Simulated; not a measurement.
## What BaTiO3 (model cell, started as cubic perovskite with Ti in the octahedra) distorts into

Which phase does BaTiO3 (model cell, started as cubic perovskite with Ti in the octahedra) fall into along its unstable mode, and how much energy does it gain?

Calculated with an electronic-structure code; DFT PBEsol, scalar-relativistic, plane waves, PAW; PAW set soft_1.

This is a report of a sequence of runs, with most program output left out.

**1. Set-up**

The structure is cubic, space group Pm-3m (No. 221). The conventional cell has a = 3.970 Å, b = 3.970 Å, c = 3.970 Å, α = 90.00°, β = 90.00°, γ = 90.00°. Nearest to Ba lie 12 O at 2.81 Å. Nearest to Ti lie 6 O at 1.99 Å. Nearest to O lie 2 Ti at 1.99 Å and 4 Ba at 2.81 Å. Farther neighbours and most contacts between anions are not listed.

**2. Phonons on a q mesh**

The cell comes from relaxations at this level that are not shown. Stability and thermal properties need the whole zone. Linear response on a 4×4×4 q mesh gives force constants as far as a supercell of that size would, and the tensors from the zone-centre run are typed in so that the long-range dipole term is interpolated apart.

input.yaml

```yaml
crystal:
  lattice:
    - [3.9701498195, 0.0, 0.0]
    - [0.0, 3.9701498195, 0.0]
    - [0.0, 0.0, 3.9701498195]
  atoms:
    - { symbol: Ba, position: [0.0, 0.0, 0.0] }
    - { symbol: Ti, position: [0.5, 0.5, 0.5] }
    - { symbol: O, position: [0.5, 0.5, 0.0] }
    - { symbol: O, position: [0.5, 0.0, 0.5] }
    - { symbol: O, position: [0.0, 0.5, 0.5] }
kpoints:
  mp_grid: { grid: [8, 8, 8] }
hamiltonian:
  xc: pbesol
  pseudopotentials: { kind: paw, paw: { folder: soft_1 }, xc_functional: pbe }
scf:
  occupations: { method: fixed }
output:
  eigenvalues: true
phonons:
  method: dfpt
  qmesh: [4, 4, 4]
  temperatures: { t_max: 1000, t_step: 50 }
  qpath:
    path:
      - [[0.0, 0.0, 0.0], [0.0, 0.5, 0.0], [0.5, 0.5, 0.0], [0.0, 0.0, 0.0], [0.5, 0.5, 0.5], [0.0, 0.5, 0.0]]
      - [[0.5, 0.5, 0.5], [0.5, 0.5, 0.0]]
    npoints: 10
  non_analytic_term:
    high_frequency_dielectric_tensor: [[6.7286, 0.0, 0.0], [0.0, 6.7286, 0.0], [0.0, 0.0, 6.7286]]
    born_effective_charges:
      - { species: Ba, tensor: [[2.7775, 0.0, 0.0], [0.0, 2.7775, 0.0], [0.0, 0.0, 2.7775]] }
      - { species: Ti, tensor: [[7.3419, 0.0, 0.0], [0.0, 7.3419, 0.0], [0.0, 0.0, 7.3419]] }
      - { species: O, tensor: [[-2.157, 0.0, 0.0], [0.0, -2.157, 0.0], [0.0, 0.0, -5.8054]] }
      - { species: O, tensor: [[-2.157, 0.0, 0.0], [0.0, -5.8054, 0.0], [0.0, 0.0, -2.157]] }
      - { species: O, tensor: [[-5.8054, 0.0, 0.0], [0.0, -2.157, 0.0], [0.0, 0.0, -2.157]] }
    source: "zone-centre run at this cell"
```

Launch:

```sh
$ dft run input.yaml --threads 4 --pin off --max-ram 16384MiB --backend cpu --events-out ev --progress --plain --runs-dir out
```

The job ended after 12 min (4 threads of Arm Neoverse V1, shared host; peak memory 2.2 GiB).

Numbers from this step:

* gap on the k-mesh: 1.820 eV
* volume per atom: 12.52 Å³
* sum-rule residual before enforcement: 1.17e-4 eV/Å²
* lowest frequency on the path: -187.8 cm⁻¹
* point group: m-3m
* highest frequency on the path or at a solved wavevector: 749.4 cm⁻¹
* highest optical mode at the zone centre (no LO-TO term): 467.0 cm⁻¹
* lowest optical zone-centre mode: -187.8 cm⁻¹
* lowest mode on the q mesh (acoustic modes at Γ apart): -187.8 cm⁻¹

Frequencies (cm⁻¹) solved at each irreducible wavevector; negative means imaginary. Frequencies by wavevector, by row:

```
q in reciprocal lattice units  star  mode 1  mode 2  mode 3  mode 4  mode 13  mode 14  mode 15
                        0 0 0     1  -187.8  -187.8  -187.8       0      467      467      467
                     0 0 0.25     6  -164.9  -164.9    83.6    83.6    453.4      483    664.6
                     0 0 -0.5     3    -150    -150   107.8   107.8    434.2    520.9    657.6
                  0 0.25 0.25    12  -144.3    83.3   102.2   121.3    457.1    481.5      688
                  0 0.25 -0.5    12  -132.1   106.9   107.4   109.3    438.8    499.4      693
                  0 -0.5 -0.5     3    -123   106.9   107.8   107.8    440.2    463.5    714.2
               0.25 0.25 0.25     8   102.4   102.4   109.6   210.6    442.4      472    710.9
               0.25 0.25 -0.5    12   106.6   109.7   120.3   219.2    427.6    478.1    719.6
               0.25 -0.5 -0.5     6   119.9     120     120   190.6    430.4      443    735.5
               -0.5 -0.5 -0.5     1   131.5   131.5   131.5   177.8    420.3    420.3    749.4
```

Interpolated from a 4×4×4 q mesh, with the LO-TO term (at Γ the limit along the path; where Γ stands inside the path, tables give the limit on arrival). Phonon branches along the path, in cm⁻¹:

```
    point  branch 1  branch 2  branch 3  branch 4  branch 12  branch 13  branch 14  branch 15
        Γ      -188      -188         0         0        450        467        467        660
  halfway      -165      -165        84        84        453        453        483        665
        X      -150      -150       108       108        434        434        521        658
  halfway      -132       107       107       109        413        439        499        693
        M      -123       107       108       108        440        440        464        714
  halfway      -144        83       102       121        438        457        482        688
        Γ      -188      -188         0         0        450        467        467        660
  halfway       102       102       110       211        442        442        472        711
        R       132       132       132       178        420        420        420        749
  halfway       107       110       120       219        417        428        478        720
        X      -150      -150       108       108        434        434        521        658
jump to R       132       132       132       178        420        420        420        749
  halfway       120       120       120       191        430        430        443        736
        M      -123       107       108       108        440        440        464        714
```

Symmetry leaves 10 wavevectors to solve. The lowest mode among them, the acoustic zeros apart, lies at Γ and is imaginary, 187.8i cm⁻¹, so the energy falls along it.

**3. The mode frozen in, largest atomic shift 0 Å**

The mode followed lies at Γ with frequency 187.8i cm⁻¹ and is 3-fold degenerate, the softest among the wavevectors solved. At small amplitude the distorted cell has space group no. 99 by a symmetry search on the positions. The undistorted cell that holds it gives the zero of energy on the same k mesh.

input.yaml, the sections that differ from step 2:

```yaml
scf:
  occupations: { method: gaussian, width: 0.02 }
output:
  forces: true
  stress: true
  eigenvalues: true
# crystal, kpoints, hamiltonian: as in step 2
# phonons: removed
```

Wall time 1.3 s (4 threads); peak memory 0.39 GiB; 4.5 s of CPU time.

Numbers from this step:

```
pressure                         : 0.003630 GPa
energy from the undistorted cell : 0 meV/atom
```

At this level the gap is 1.82 eV on the k-mesh of the self-consistent run, which can miss the band edges.

**4. The mode frozen in, largest atomic shift 0.08 Å**

The atoms are moved along the unstable eigenvector, the largest shift by 0.08 Å, with the cell fixed.

input.yaml, the sections that differ from step 3:

```yaml
crystal:
  lattice:
    - [3.9701498195, 0.0, 0.0]
    - [0.0, 3.9701498195, 0.0]
    - [0.0, 0.0, 3.9701498195]
  atoms:
    - { symbol: Ba, position: [0.0, 0.0002058223, 0.0] }
    - { symbol: Ti, position: [0.5, 0.5134234764, 0.5] }
    - { symbol: O, position: [0.5, 0.489111173, 0.0] }
    - { symbol: O, position: [0.5, -0.0201503731, 0.5] }
    - { symbol: O, position: [0.0, 0.489111173, 0.5] }
# kpoints, hamiltonian, scf, output: as in step 3
```

Elapsed: 3.8 s, on 4 threads; peak memory 0.46 GiB; 14 s of CPU time.

This step gave:

* pressure: 1.174 GPa
* gap on the k-mesh: 1.859 eV
* energy from the undistorted cell: -1.442 meV/atom

The energy, extrapolated to zero smearing, is -1.44 meV/atom against the undistorted cell.

The run ends at a pressure of 1.17 GPa, with forces up to 0.13 eV/Å.

**5. Energy along the mode, all amplitudes (two of the runs are shown above)**

An imaginary frequency means negative curvature, so the energy should fall and then rise again as anharmonic terms take over.

Numbers from this step:

- depth at the lowest point sampled: 1.442 meV/atom
- largest atomic shift at that point: 0.08 Å

Table of energy from the parent by largest atomic shift:

```
largest atomic shift (Å)  energy from the parent (meV/atom)
                  0.0000                                  0
                  0.0400                             -0.808
                  0.0800                              -1.44
                  0.1400                               9.08
```

Displacement at unit largest shift by atom:

```
atom  x (Å)  y (Å)  z (Å)  size
 Ba1   0.00   0.01   0.00  0.01
 Ti2   0.00   0.67   0.00  0.67
  O3   0.00  -0.54   0.00  0.54
  O4   0.00  -1.00   0.00  1.00
  O5   0.00  -0.54   0.00  0.54
```

The lowest of the steps tried is at 0.08 Å, 1.44 meV/atom below the parent; the bottom of the well need not coincide with a step.

**6. Relaxation from the frozen mode**

Starting from the lowest point found, all atoms and the cell are let go, so that strain and other modes of the same symmetry can join in.

input.yaml: that of step 4 with these lines changed.

```diff
@@ -17,3 +17,3 @@
 scf:
-  occupations: { method: gaussian, width: 0.02 }
+  occupations: { method: fixed }
 output:
@@ -22 +22,6 @@
   eigenvalues: true
+relax:
+  adjacent_minimum: "off"
+  f_tol: 0.002
+  max_steps: 120
+  cell: { stress_tol: 0.03 }
```

It took 42 s on 4 threads; peak memory 0.49 GiB; 2.7 min of CPU time.

Relaxation path:

```
step  energy less that of the first step (eV)  largest force component (eV/Å)  pressure (GPa)  volume (Å³)
   1                                   0.0000                          0.1339            1.17        62.58
   2                                  -0.0036                          0.0537           -0.04        62.99
   3                                  -0.0049                          0.1220           -0.21        63.06
   4                                  -0.0055                          0.1141           -0.10        63.07
   5                                  -0.0057                          0.1085           -0.37        63.28
   6                                  -0.0062                          0.0270           -0.15        63.31
   7                                  -0.0065                          0.0009            0.01        63.25
  8*                                  -0.0089                          0.0014            0.06        63.25
   9                                  -0.0088                          0.0007            0.00        63.29
 10*                                  -0.0089                          0.0007            0.00        63.29
```

Relaxation steps marked * repeat the geometry before them on a plane-wave basis chosen anew for their cell, so energy and pressure can jump there.

Forces are held to the 8 operations that the run works with; a distortion that breaks them can't arise in this run.

```
conventional cell, symmetrised  before  after  change
                         a (Å)   3.970  3.956  -0.4 %
                         b (Å)   3.970  3.956  -0.4 %
                         c (Å)   3.970  4.045  +1.9 %
              volume (Å³/atom)   12.52  12.66  +1.1 %
```

The atoms that moved most (Å, as changes of fractional coordinates times the final cell):

```
atom     dx      dy     dz  length
 Ti2  0.000   0.027  0.000   0.027
 Ba1  0.000   0.019  0.000   0.019
  O4  0.000  -0.019  0.000   0.019
  O3  0.000  -0.014  0.000   0.014
  O5  0.000  -0.014  0.000   0.014
```

Final coordinates:

```xyz
5
Lattice="3.9558 0.0000 0.0000 0.0000 4.0447 0.0000 0.0000 0.0000 3.9558" Properties=species:S:1:pos:R:3 pbc="T T T"
Ba    0.0000    0.0200    0.0000
Ti    1.9779    2.1037    1.9779
O     1.9779    1.9648    0.0000
O     1.9779   -0.1007    1.9779
O     0.0000    1.9648    1.9779
```

Numbers from this step:

```
pressure          : 0.002941 GPa
gap on the k-mesh : 1.853 eV
volume per atom   : 12.66 Å³
```

The distorted start has space group P4mm; the relaxation ends in P4mm.

**7. The new phase in its own primitive cell**

The relaxed structure is symmetrised, reduced to its primitive cell and relaxed tightly, as its phonons need.

input.yaml, the sections that differ from step 6:

```yaml
crystal:
  lattice:
    - [3.9557702403, 0.0, 0.0]
    - [0.0, 3.9557702403, 0.0]
    - [0.0, 0.0, 4.0447236183]
  atoms:
    - { symbol: Ba, position: [0.0, 0.0, 0.9950454387] }
    - { symbol: Ti, position: [0.5, 0.5, 0.4798989652] }
    - { symbol: O, position: [0.5, 0.0, 0.5142296772] }
    - { symbol: O, position: [0.5, 0.5, 0.02489497] }
    - { symbol: O, position: [0.0, 0.5, 0.5142296772] }
kpoints:
  mp_grid: { grid: [6, 6, 6] }
relax:
  adjacent_minimum: "off"
  f_tol: 0.001
  max_steps: 60
  cell: { stress_tol: 0.01 }
# hamiltonian, scf, output: as in step 6
```

Elapsed: 14 s, on 4 threads; peak memory 0.45 GiB.

Little changed from the start: no atom moved by 0.005 Å and no cell edge by 0.1 %.

Numbers from this step:

| Item | Value |
| --- | --- |
| pressure | -0.003622 GPa |
| direct gap on mesh | 2.221 eV |

The largest force component left is 0.36 meV/Å and the pressure is -0.004 GPa, within the tolerances set. The cell now holds 12.66 Å³/atom.

**8. Modes of the new phase, k-mesh 6×6×6**

A relaxed structure may still be a saddle point, so its zone-centre modes are computed. The response to a homogeneous field gives the Born charges and the dielectric tensor.

input.yaml, the sections that differ from step 7:

```yaml
crystal:
  lattice:
    - [3.9554946868, 0.0, 0.0]
    - [0.0, 3.9554946868, 0.0]
    - [0.0, 0.0, 4.0459556132]
  atoms:
    - { symbol: Ba, position: [0.0, 0.0, 0.9949694209] }
    - { symbol: Ti, position: [0.5, 0.5, 0.4797618719] }
    - { symbol: O, position: [0.5, 0.0, 0.5142814528] }
    - { symbol: O, position: [0.5, 0.5, 0.0250045299] }
    - { symbol: O, position: [0.0, 0.5, 0.5142814528] }
output:
  eigenvalues: true
phonons:
  method: dfpt
  dielectric: true
  rigid_motions: translations
# kpoints, hamiltonian, scf: as in step 7
# relax: removed
```

Run time: 83 s. Hardware: 4 threads; peak memory 1.1 GiB.

Numbers from this step:

```yaml
sum_rule_residual_before_enforcement: 1.52e-4 eV/Å²
miss_of_the_charge_sum_rule: 0.007519 e
estimated_error_of_the_dielectric_tensor: 0.02239
estimated_error_of_the_born_charges: 0.04921 e
point_group: 4mm
highest_optical_mode_at_the_zone_centre_no_lo_to_term: 519.6 cm⁻¹
lowest_optical_zone_centre_mode: -113.9 cm⁻¹
mean_high_frequency_dielectric_constant: 6.201
largest_born_charge_third_of_the_trace: 6.594 e
top_of_the_zone_centre_spectrum_with_the_field: 711.3 cm⁻¹
```

Without the LO-TO term. Patterns of degenerate modes are one choice out of their space. The modes at Γ (shares of kinetic energy by element, %) (negative means imaginary):

```
mode  frequency (cm⁻¹)  symmetry  Ba %  Ti %  O %
   1            -113.9         E     0    45   55
   2            -113.9         E     0    45   55
   3               0.0  acoustic    59    21   21
   4               0.0  acoustic    59    21   21
   5               0.0  acoustic    59    21   21
   6             163.5        A1    41    21   38
   7             170.2         E    41    32   27
   8             170.2         E    41    32   27
   9             283.7        B1     0     0  100
  10             286.5         E     0     0  100
  11             286.5         E     0     0  100
  12             313.5        A1     1    57   43
  13             467.8         E     0     2   98
  14             467.8         E     0     2   98
  15             519.6        A1     0     1   99
```

Displacements in mode 1 (-113.9 cm⁻¹), the largest set to 1:
```
Ba1  0.00  0.01  0.00
Ti2  0.00  0.70  0.00
O3   0.00 -1.00  0.00
O4   0.00 -0.51  0.00
O5   0.00 -0.70  0.00
```

Displacements in mode 12 (313.5 cm⁻¹), the largest set to 1:
```
Ba1  0.00  0.00 -0.06
Ti2  0.00  0.00  1.00
O3   0.00  0.00 -0.99
O4   0.00  0.00 -0.52
O5   0.00  0.00 -0.99
```

Optical modes at the zone centre, without and with the macroscopic field of the longitudinal modes; each column is sorted by frequency, so a row need not hold one and the same mode. Modes with and without the field, by row:

```
rank among optical modes  no field (cm⁻¹)  q along (1, 0, 0) (cm⁻¹)  q along (0, 0, 1) (cm⁻¹)
                       1           -113.9                    -113.9                    -113.9
                       2           -113.9                     163.5                    -113.9
                       3            163.5                     166.8                     170.2
                       4            170.2                     170.2                     170.2
                       5            170.2                     283.7                     184.8
                       6            283.7                     285.8                     283.7
                       7            286.5                     286.5                     286.5
                       8            286.5                     313.5                     286.5
                       9            313.5                     445.1                     453.6
                      10            467.8                     467.8                     467.8
                      11            467.8                     519.6                     467.8
                      12            519.6                     666.3                     711.3
```

Born charge (rows field, columns displacement) (e), principal values of the symmetric part by kind of site:

```
atom  atoms with these values    low  middle   high   mean
 Ba1                        1   2.76    2.76   2.86   2.79
 Ti2                        1   5.73    7.03   7.03   6.59
  O3                        2  -5.61   -2.14  -1.97  -3.24
  O4                        1  -4.65   -2.03  -2.03  -2.91
```

In full for Ti2:

```
7.03 0.00 0.00
0.00 7.03 0.00
0.00 0.00 5.73
```

High-frequency dielectric tensor:

```
6.44 0.00 0.00
0.00 6.44 0.00
0.00 0.00 5.72
```

Transverse modes; imaginary modes are left out. Lines of the infrared spectrum (strongest = 100):

```
position (cm⁻¹)  label  relative intensity
            164     A1                  16
            170      E                  10
            284     B1                 0.0
            286      E                 1.4
            314     A1                 100
            468      E                  20
            520     A1                  37
```

Before it was imposed, the acoustic sum rule was missed by 1.5e-4 eV/Å² and the charge sum rule by 0.0075 e. Small misses are needed for a sound result but don't prove that mesh and cutoff are converged. The lowest optical mode is imaginary, 113.9i cm⁻¹, so the energy falls along it.

**9. Outcome**

* unstable mode of the parent: q = (0, 0, 0), 188i cm⁻¹
* depth at the lowest point sampled: 1.44 meV/atom
* largest atomic shift at that point: 0.08 Å
* space group reached (within 0.01 Å): P4mm
* energy gained over the parent (first relaxation, on the mesh of the frozen mode): 3.23 meV/atom
* volume per atom, phase reached: 12.7 Å³
* gap on the k-mesh, phase reached: 1.85 eV
* lowest optical zone-centre mode, phase reached: -114 cm⁻¹
* highest optical mode at the zone centre (no LO-TO term), phase reached: 520 cm⁻¹

**Reading.** Along this mode the structure falls into P4mm, 3.23 meV/atom below the parent. At the parent's cell the well is 1.442 meV/atom deep on the steps tried, with its lowest point at a shift of 0.08 Å. Relaxing atoms and cell changes the gain by +1.79 meV/atom against the lowest step (energies at zero smearing). The new phase still has an imaginary mode at the zone centre of its cell, so it is a saddle point on the way to a lower structure. Of the 6 patterns followed to their end from this parent, this one ends 1.07 meV/atom above the lowest, R3m. Another end point lies within 1 meV/atom; how such a difference moves with mesh and cutoff was not tested. Each path keeps the symmetry of its pattern, so a lower phase may lie along a pattern not tried. Spin-orbit coupling is left out, which can matter for the heavy elements here. The PAW files were made for PBE and serve the other functionals too. The starting cell was built on a prototype and not taken from a measurement, so the phase need not exist.

[Logs are printed without paths, hosts, clocks, repeated set-up lines and the standing remarks that a program may print on its own settings, such as how far it seeks lower states.]

[Hosts, paths, dates, database ids (printed as entryN), source tags and the programs' standing remarks are cut or masked in the printed files.]
